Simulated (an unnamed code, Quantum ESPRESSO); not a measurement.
# Work function of Pt(111), 5 layers, one monolayer of C on hcp sites, part 2 of 6

How much energy does it take to lift an electron out of Pt(111), 5 layers, one monolayer of C on hcp sites, and how far do the settings matter?

Quantum ESPRESSO 7.5; plane-wave DFT, PBE, GBRV ultrasoft pseudopotentials; geometry and cross-check by the unnamed code with PAW datasets.

So far. Step 2 (Relaxation with the unnamed code): The relaxation lowers the energy by 43 meV an atom. Held were the atoms numbered 1, 2 and 3; the forces quoted are those on the free ones.

### Step 3. Ground state

A dipole correction (tefield, dipfield, eamp = 0) lets each face keep its own vacuum level; its ramp sits in the vacuum at emaxpos, and symmetry is switched off.

Level of this step: plane-wave DFT, PBE, GBRV ultrasoft pseudopotentials (Quantum ESPRESSO 7.5).

The input, scf.in:

```
&control
  prefix = 'scf'
  outdir = './out'
  pseudo_dir = './pseudo'
  calculation = 'scf'
  tprnfor = .true.
  tefield = .true.
  dipfield = .true.
/
&system
  ibrav = 0
  nat = 6
  ntyp = 2
  ecutwfc = 40
  ecutrho = 200
  occupations = 'smearing'
  smearing = 'mv'
  degauss = 0.02
  edir = 3
  emaxpos = 0.97
  eopreg = 0.04
  eamp = 0.0
/
&electrons
  conv_thr = 1e-07
  mixing_beta = 0.4
  electron_maxstep = 120
  mixing_mode = 'local-TF'
/
ATOMIC_SPECIES
  Pt  195.0840  pt_pbe_v1.4.uspp.F.UPF
  C   12.0110  c_pbe_v1.2.uspp.F.UPF
CELL_PARAMETERS angstrom
  2.77185858225975 0.00000000002887 0.00000000000000
  1.38592929110487 2.40049994794929 0.00000000000000
  0.00000000000000 0.00000000000000 28.05285222090000
ATOMIC_POSITIONS crystal
  Pt  0.666666666667 0.666666666667 0.295870093200
  Pt  -0.000000000000 -0.000000000000 0.376546847100
  Pt  0.333333333333 0.333333333333 0.457223601000
  Pt  0.666666666667 0.666666666667 0.540859500127
  Pt  -0.000000000000 -0.000000000000 0.629094273670
  C   0.666666666667 0.666666666667 0.671402487185
K_POINTS automatic
  12 12 1 0 0 0
```

Started as:

```console
OMP_NUM_THREADS=1 mpirun -n 4 pw.x -nk 4 -in scf.in > scf.out
```

What it wrote:

```text
Program PWSCF v.7.5 starts
[citation notice left out]

     Parallel version (MPI & OpenMP), running on       4 processor cores
     Number of MPI processes:                 4
     Threads/MPI process:                     1

     MPI processes distributed on     1 nodes
[...]
Current dimensions of program PWSCF are:
     Max number of different atomic species (ntypx) = 10
     Max number of k-points (npk) =  40000
     Max angular momentum in pseudopotentials (lmaxx) =  4
     Presently no symmetry can be used with electric field

     K-points division:     npool     =       4
     Subspace diagonalization in iterative solution of the eigenvalue problem:
     a serial algorithm will be used

     G-vector sticks info
     --------------------
     sticks:   dense  smooth     PW     G-vecs:    dense   smooth      PW
     Sum         379     301    109                60293    43113    8753

     Using Slab Decomposition

     bravais-lattice index     =            0
     lattice parameter (alat)  =       5.2381  a.u.
     unit-cell volume          =    1259.6399 (a.u.)^3
     number of atoms/cell      =            6
     number of atomic types    =            2
     number of electrons       =        84.00
     number of Kohn-Sham states=           50
     kinetic-energy cutoff     =      40.0000  Ry
     charge density cutoff     =     200.0000  Ry
     scf convergence threshold =      1.0E-07
     mixing beta               =       0.4000
     number of iterations used =            8  local-TF  mixing
     Exchange-correlation= SLA  PW   PBE  PBE
                           (   1   4   3   4   0   0   0)

     celldm(1)=   5.238054  celldm(2)=   0.000000  celldm(3)=   0.000000
     celldm(4)=   0.000000  celldm(5)=   0.000000  celldm(6)=   0.000000

     crystal axes: (cart. coord. in units of alat)
               a(1) = (   1.000000   0.000000   0.000000 )
               a(2) = (   0.500000   0.866025   0.000000 )
               a(3) = (   0.000000   0.000000  10.120593 )

     reciprocal axes: (cart. coord. in units 2 pi/alat)
               b(1) = (  1.000000 -0.577350  0.000000 )
               b(2) = ( -0.000000  1.154701  0.000000 )
               b(3) = (  0.000000  0.000000  0.098808 )

     PseudoPot. # 1 for Pt read from file:
     ./pseudo/pt_pbe_v1.4.uspp.F.UPF
     Pseudo is Ultrasoft + core correction, Zval = 16.0
     Generated by new atomic code, or converted to UPF format
     Using radial grid of  985 points,  6 beta functions with:
                l(1) =   0
                l(2) =   0
                l(3) =   1
                l(4) =   1
                l(5) =   2
                l(6) =   2
     Q(r) pseudized with  8 coefficients,  rinner =    1.300   1.300   1.300
                                                       1.300   1.300

     PseudoPot. # 2 for C  read from file:
     ./pseudo/c_pbe_v1.2.uspp.F.UPF
     Pseudo is Ultrasoft + core correction, Zval =  4.0
     Generated by new atomic code, or converted to UPF format
     Using radial grid of  721 points,  4 beta functions with:
                l(1) =   0
                l(2) =   0
                l(3) =   1
                l(4) =   1
     Q(r) pseudized with  8 coefficients,  rinner =    1.100   1.100   1.100

     atomic species   valence    mass     pseudopotential
     Pt               16.00   195.08400     Pt( 1.00)
     C                 4.00    12.01100     C ( 1.00)

     No symmetry found

   Cartesian axes

     site n.     atom                  positions (alat units)
         1        Pt     tau(   1) = (   1.0000000   0.5773503   2.9943808  )
         2        Pt     tau(   2) = (   0.0000000   0.0000000   3.8108773  )
         3        Pt     tau(   3) = (   0.5000000   0.2886751   4.6273739  )
         4        Pt     tau(   4) = (   1.0000000   0.5773503   5.4738188  )
         5        Pt     tau(   5) = (   0.0000000   0.0000000   6.3668070  )
         6        C      tau(   6) = (   1.0000000   0.5773503   6.7949912  )

     number of k points=    74  Marzari-Vanderbilt smearing, width (Ry)=  0.0200
                       cart. coord. in units 2pi/alat
        k(    1) = (   0.0000000   0.0000000   0.0000000), wk =   0.0138889
        k(    2) = (  -0.0000000   0.0962250   0.0000000), wk =   0.0277778
        k(    3) = (  -0.0000000   0.1924501   0.0000000), wk =   0.0277778
        k(    4) = (  -0.0000000   0.2886751   0.0000000), wk =   0.0277778
        k(    5) = (  -0.0000000   0.3849002   0.0000000), wk =   0.0277778
        k(    6) = (  -0.0000000   0.4811252   0.0000000), wk =   0.0277778
        k(    7) = (   0.0000000  -0.5773503   0.0000000), wk =   0.0138889
        k(    8) = (   0.0833333  -0.0481125   0.0000000), wk =   0.0277778
        k(    9) = (   0.0833333   0.0481125   0.0000000), wk =   0.0277778
        k(   10) = (   0.0833333   0.1443376   0.0000000), wk =   0.0277778
[...]
k(   74) = (  -0.5000000  -0.2886751   0.0000000), wk =   0.0138889

     Dense  grid:    60293 G-vectors     FFT dimensions: (  24,  24, 240)

     Smooth grid:    43113 G-vectors     FFT dimensions: (  24,  24, 216)

     Initial potential from superposition of free atoms

     starting charge      81.4999, renormalised to      84.0000

     negative rho (up, down):  9.307E-01 0.000E+00

     Adding external electric field

     Computed dipole along edir(3) :
        Dipole               -1.3752 Ry au,         -3.4954 Debye
        Dipole field         -0.0137 Ry au,

        Potential amp.        1.3964 Ry
        Total length         50.8917 bohr

     Starting wfcs are   64 randomized atomic wfcs

     Self-consistent Calculation

     iteration #  1     ecut=    40.00 Ry     beta= 0.40
     Davidson diagonalization with overlap
     ethr =  1.00E-02,  avg # of iterations =  8.7

     negative rho (up, down):  1.103E+00 0.000E+00

     Adding external electric field

     Computed dipole along edir(3) :
        Dipole                9.6482 Ry au,         24.5234 Debye
        Dipole field          0.0963 Ry au,

        Potential amp.       -9.7969 Ry
        Total length         50.8917 bohr

     total energy              =   -1007.28783670 Ry
     estimated scf accuracy    <    1198.84652825 Ry

[...]
estimated scf accuracy    <       0.00013609 Ry

     iteration # 55     ecut=    40.00 Ry     beta= 0.40
[...]
negative rho (up, down):  8.658E-01 0.000E+00

[...]
Dipole               -0.0439 Ry au,         -0.1117 Debye
[...]
total energy              =   -1064.65551942 Ry
     estimated scf accuracy    <       0.00010327 Ry

     iteration # 56     ecut=    40.00 Ry     beta= 0.40
[...]
negative rho (up, down):  8.658E-01 0.000E+00

[...]
Dipole               -0.0449 Ry au,         -0.1142 Debye
[...]
total energy              =   -1064.65552004 Ry
     estimated scf accuracy    <       0.00000414 Ry

     iteration # 57     ecut=    40.00 Ry     beta= 0.40
[...]
negative rho (up, down):  8.658E-01 0.000E+00

[...]
Dipole               -0.0457 Ry au,         -0.1161 Debye
[...]
total energy              =   -1064.65552005 Ry
     estimated scf accuracy    <       0.00000026 Ry

     iteration # 58     ecut=    40.00 Ry     beta= 0.40
[...]
negative rho (up, down):  8.658E-01 0.000E+00

[...]
Dipole               -0.0459 Ry au,         -0.1168 Debye
[...]
total energy              =   -1064.65552007 Ry
     estimated scf accuracy    <       0.00000446 Ry

     iteration # 59     ecut=    40.00 Ry     beta= 0.40
[...]
negative rho (up, down):  8.658E-01 0.000E+00

[...]
Dipole               -0.0459 Ry au,         -0.1168 Debye
[...]
total energy              =   -1064.65552010 Ry
     estimated scf accuracy    <       0.00000018 Ry

     iteration # 60     ecut=    40.00 Ry     beta= 0.40
[...]
negative rho (up, down):  8.658E-01 0.000E+00

[...]
Dipole               -0.0460 Ry au,         -0.1170 Debye
[...]
total energy              =   -1064.65552010 Ry
     estimated scf accuracy    <       0.00000014 Ry

     iteration # 61     ecut=    40.00 Ry     beta= 0.40
[...]
negative rho (up, down):  8.658E-01 0.000E+00

[...]
Dipole               -0.0460 Ry au,         -0.1169 Debye
[...]
End of self-consistent calculation

          k = 0.0000 0.0000 0.0000 (  5303 PWs)   bands (ev):

   -47.8747 -47.7426 -47.7426 -46.7356 -46.5082 -46.4378 -46.4378 -46.4000
   -46.4000 -46.2830 -46.2830 -46.2821 -46.0365 -46.0365 -45.9154  -7.8872
    -3.4853  -2.3617  -1.3269  -1.3031  -0.9274   0.1947   0.1947   1.6581
     2.2619   2.5104   2.5104   2.5791   2.6119   2.6119   2.6959   2.6959
     3.0715   3.0715   3.1591   3.1591   3.8255   4.5842   4.5842   4.8812
     4.8812   5.4953   5.4953   6.0928   6.0928   6.2518   6.6433  10.5177
    10.5177  11.2495

          k =-0.0000 0.0962 0.0000 (  5385 PWs)   bands (ev):

   -47.8712 -47.7691 -47.7491 -46.7292 -46.5142 -46.4556 -46.4447 -46.4252
   -46.4055 -46.3073 -46.2890 -46.2798 -46.0606 -46.0425 -45.9130  -7.7270
    -3.2432  -2.1418  -1.1781  -1.0934  -0.6938  -0.0005   0.3432   1.5214
     2.1158   2.2968   2.3788   2.6409   2.6490   2.7085   2.7461   2.8177
     2.9594   3.1701   3.1796   3.2984   3.4420   4.4252   4.4566   4.9024
     4.9197   5.2229   5.4974   5.9999   6.1052   6.6918   7.5419  10.3083
    10.5330  11.4160

          k =-0.0000 0.1925 0.0000 (  5415 PWs)   bands (ev):

   -47.8631 -47.8390 -47.7666 -46.7126 -46.5550 -46.4952 -46.4765 -46.4635
   -46.4203 -46.3707 -46.3051 -46.2760 -46.1254 -46.0588 -45.9068  -7.2971
    -2.5721  -1.6082  -0.9436  -0.5718  -0.1591  -0.0856   0.7211   1.2202
     1.6803   1.9645   2.0824   2.4264   2.5775   2.6555   2.8540   2.9526
     3.1126   3.2141   3.3109   3.5711   3.7564   4.0573   4.3356   4.5550
     4.8934   5.4532   5.4924   6.1334   6.4200   7.2464   8.8631   9.9867
    10.5342  11.8737

          k =-0.0000 0.2887 0.0000 (  5379 PWs)   bands (ev):

   -47.9391 -47.8463 -47.7904 -46.6969 -46.6377 -46.5728 -46.5000 -46.4886
   -46.4430 -46.4407 -46.3270 -46.2720 -46.2118 -46.0808 -45.8988  -6.7442
    -1.7443  -1.4251  -0.7156  -0.0829   0.2392   0.4767   0.9785   1.0632
     1.2192   1.7125   1.9474   2.2451   2.5732   2.7132   2.8186   2.9729
     3.2241   3.4184   3.8750   4.0159   4.1399   4.4326   4.6664   4.7217
     5.0419   5.4855   5.8164   6.1615   6.4394   7.8185   9.4301  10.4278
    10.6554  12.5395

          k =-0.0000 0.3849 0.0000 (  5387 PWs)   bands (ev):

   -48.0348 -47.8329 -47.8141 -46.7281 -46.7153 -46.6153 -46.5614 -46.5135
   -46.4694 -46.4613 -46.3488 -46.2956 -46.2681 -46.1028 -45.8910  -6.2657
    -1.8542  -0.8863  -0.4177  -0.1041   0.2275   0.5320   0.6648   1.1072
     1.3903   1.6271   2.1011   2.4779   2.6336   2.9925   3.0168   3.4729
     3.6854   4.0818   4.1408   4.8144   4.8650   5.1560   5.2986   5.3968
     5.5707   5.7455   5.8469   6.2037   6.5039   8.1561   9.7634  10.1553
    11.7645  13.4426

          k =-0.0000 0.4811 0.0000 (  5413 PWs)   bands (ev):

   -48.1042 -47.8314 -47.8229 -46.7914 -46.7655 -46.6388 -46.5917 -46.5316
   -46.4775 -46.4764 -46.3648 -46.3534 -46.2657 -46.1189 -45.8855  -5.9904
    -2.0289  -0.6848  -0.4491  -0.1379   0.0289   0.3037   0.5717   1.0204
     1.2424   1.8144   2.2717   2.3957   2.8791   3.2270   3.5740   3.8418
     4.4192   4.6522   5.0555   5.1814   5.7272   5.8642   6.0098   6.0638
     6.2007   6.2856   6.4989   6.5949   6.9500   8.3655   9.7819  10.3540
    11.8712  12.6604

[...]
the Fermi energy is     6.1770 ev

!    total energy              =   -1064.65552010 Ry
     estimated scf accuracy    <          2.7E-09 Ry
     smearing contrib. (-TS)   =       0.00018324 Ry
     internal energy E=F+TS    =   -1064.65570334 Ry

     The total energy is F=E-TS. E is the sum of the following terms:
     one-electron contribution =  -10841.14272072 Ry
     hartree contribution      =    5447.05327844 Ry
     xc contribution           =    -287.99749303 Ry
     ewald contribution        =    4617.43121086 Ry
     electric field correction =       0.00002111 Ry

     convergence has been achieved in  61 iterations

     negative rho (up, down):  8.658E-01 0.000E+00

     Forces acting on atoms (cartesian axes, Ry/au):

     atom    1 type  1   force =     0.00000002   -0.00000004   -0.01838191
     atom    2 type  1   force =    -0.00000003   -0.00000001    0.00549702
     atom    3 type  1   force =    -0.00000004    0.00000001    0.01406792
     atom    4 type  1   force =     0.00000030    0.00000022   -0.00026240
     atom    5 type  1   force =    -0.00000018   -0.00000022    0.00003119
     atom    6 type  2   force =    -0.00000006    0.00000003   -0.00095183

     Total force =     0.023812     Total SCF correction =     0.000403

[...]
=------------------------------------------------------------------------------=
   JOB DONE.
=------------------------------------------------------------------------------=
[key lines of the parts left out:]
Dipole field         -0.0005 Ry au,
```

Numbers from this step:

- free energy: -14485.3763 eV
- Fermi energy: 6.177 eV
- dipole along the normal: -0.02434 e·Å

The run needed 61 iterations to bring the estimated error under 1e-07 Ry; the largest force on any atom, held or free, is 0.47 eV/Å.

### Step 4. Electrostatic potential

The vacuum level is read from the electrostatic potential (plot_num = 11), averaged over planes.

The input, pot.in:

```
&inputpp
  prefix = 'scf'
  outdir = './out'
  filplot = 'pot.dat'
  plot_num = 11
/
```

Started as:

```console
OMP_NUM_THREADS=1 mpirun -n 4 pp.x -in pot.in > pot.out
```

What it wrote:

```text
[banner, memory and clock lines left out]
Program POST-PROC v.7.5 starts

          URL

     ./out/scf.save/

     IMPORTANT: XC functional enforced from input :
     Exchange-correlation= PBE
                           (   1   4   3   4   0   0   0)
     Any further DFT definition will be discarded
     Please, verify this is what you really want

     negative rho (up, down):  8.658E-01 0.000E+00

     Adding external electric field

     Computed dipole along edir(3) :
        Dipole               -0.0460 Ry au,         -0.1169 Debye
        Dipole field         -0.0005 Ry au,

        Potential amp.        0.0467 Ry
        Total length         50.8917 bohr

     Calling punch_plot, plot_num =  11

     Adding external electric field

     Computed dipole along edir(3) :
        Dipole               -0.0460 Ry au,         -0.1169 Debye
        Dipole field         -0.0005 Ry au,

        Potential amp.        0.0467 Ry
        Total length         50.8917 bohr

     Writing data to file  pot.dat
     Message from routine chdens:
     namelist plot not found or invalid, exiting
```

This step gave:

* work function of the upper face: 6.338 eV
* slope of the potential above: 2.50e-5 eV/Å
* upper vacuum line continued to the top atoms, over the Fermi level: 6.338 eV
* work function of the lower face: 5.676 eV
* slope of the potential below: -1.05e-4 eV/Å
* lower vacuum line continued to the bottom atoms, over the Fermi level: 5.675 eV

The potential energy, planar mean oscillates, so the rows of the table below give means over windows of 2.34 Å about each position, cut where the curve ends. Its maxima inside the range that stand out by 2 % of the span (Å: eV): 9.5: -0.304, 11.7: -0.474, 14.0: 0.247, 16.4: 0.589. Its minima: 8.3: -25.1, 10.5: -25.3, 12.9: -25.3, 15.2: -25.3, 17.6: -26.8.

Electrostatic potential energy of an electron, with the sawtooth; zero at the Fermi level. The potential energy, planar mean by z; means over each step:

z (Å), potential energy, planar mean (eV) and a bar from the least value:
```
     1.17        5.7 #############################
     3.51        5.7 #############################
     5.85        5.4 #############################
     8.19      -11.1 #####
    10.53      -12.0 ####
    12.87      -11.9 ####
    15.21      -11.7 ####
    17.55      -14.6 
    19.89        1.9 ########################
    22.23        6.3 ##############################
    24.57        6.3 ##############################
    26.91        6.3 ##############################
```

Electrostatic potential energy in the ca plane at fractional y = 0.667, with atoms of Pt and C within 0.2 Å of it. With pseudopotentials it is smooth inside the atoms' cores, unlike the true potential.

Values in eV, 5 rows by 16 columns, each cell a mean:
```
 -3   1  -2  -1 -26 -48  -2  -5 -21  -7   6   6   6   6   6   6
  1   3   1   1 -41 -65  -4  -1 -45 -22   6   6   6   6   6   6
 -4   1  -3  -2 -24 -45  -2  -5 -19  -6   6   6   6   6   6   6
-19  -4 -16  -9  -2  -5  -1 -20  -6   4   6   6   6   6   6   6
-20  -4 -15  -8  -2  -5  -1 -20  -6   4   6   6   6   6   6   6
```
Columns run along c (16.0 Å, from fractional 0.37 to 0.94 of the cell; values clipped at the 3rd and 97th percentile), rows up along a (2.8 Å). Atoms in or near the plane, at fractional coordinates: Pt at (0.54, 0.67), C at (0.67, 0.67).

The vacuum is flat to 0.1 meV/Å, so its level is well defined. Inside the slab the curve depends on the local part of the pseudopotentials; only the vacuum level has a meaning of its own.

### Step 5. Planar and running averages

A running mean over one period damps the atomic wiggles and leaves the mean of this pseudopotential's potential.

The input, avg.in:

```
1
pot.dat
1.0
496
3
4.2768528360
```

Started as:

```console
OMP_NUM_THREADS=1 average.x < avg.in > avg.out
```

What it wrote:

```text
[banner, memory and clock lines left out]
Program AVERAGE v.7.5 starts

          URL

     Reading header from file  pot.dat
     Reading data from file  pot.dat
     Output written to file avg.dat

[...]
```

Numbers from this step:

| Item | Value |
| --- | --- |
| average.x's running mean inside the slab, on the run's own zero | -6.183 eV |
| mean potential by an exact Fourier window inside the slab, on the run's own zero | -6.184 eV |

The potential energy (planar mean) oscillates, so the rows of the table below give means over windows of 2.32 Å about each position, cut where the curve ends. Its maxima inside the range that stand out by 2 % of the span (Å: eV): 9.4: -0.268, 11.7: -0.476, 14.0: 0.247, 16.4: 0.577. Its minima: 8.3: -25.0, 10.6: -25.4, 12.8: -25.4, 15.2: -25.3, 17.7: -26.7.

Electrostatic potential energy of an electron, with the sawtooth; zero at the Fermi level; window 2.2632 Å. Table of potential energy by z; means over each step:

| z (Å) | planar mean (eV) | running mean (eV) |
| --- | --- | --- |
| 1.16 | 5.69 | 5.73 |
| 3.48 | 5.68 | 5.67 |
| 5.80 | 5.41 | 4.65 |
| 8.12 | -11.1 | -9.60 |
| 10.44 | -12.1 | -12.3 |
| 12.76 | -12.0 | -12.1 |
| 15.08 | -11.8 | -11.5 |
| 17.40 | -13.9 | -13.5 |
| 19.72 | 0.623 | -0.445 |
| 22.04 | 6.33 | 6.31 |
| 24.36 | 6.34 | 6.34 |
| 26.68 | 6.29 | 6.24 |

Where the running mean is not flat inside, average.x's window, rounded to the grid, doesn't match the spacings there.

[end of part 2 of 6]

[Logs are printed without paths, hosts, clocks, repeated set-up lines and the standing remarks that a program may print on its own settings, such as how far it seeks lower states.]

[Hosts, paths, dates, database ids (printed as entryN), source tags and the programs' standing remarks are cut or masked in the printed files.]

[Maps of the electrostatic potential energy from the unnamed code leave out the sawtooth potential of an applied field or a dipole correction, so their vacuum need not be flat; planar profiles and work functions include it.]
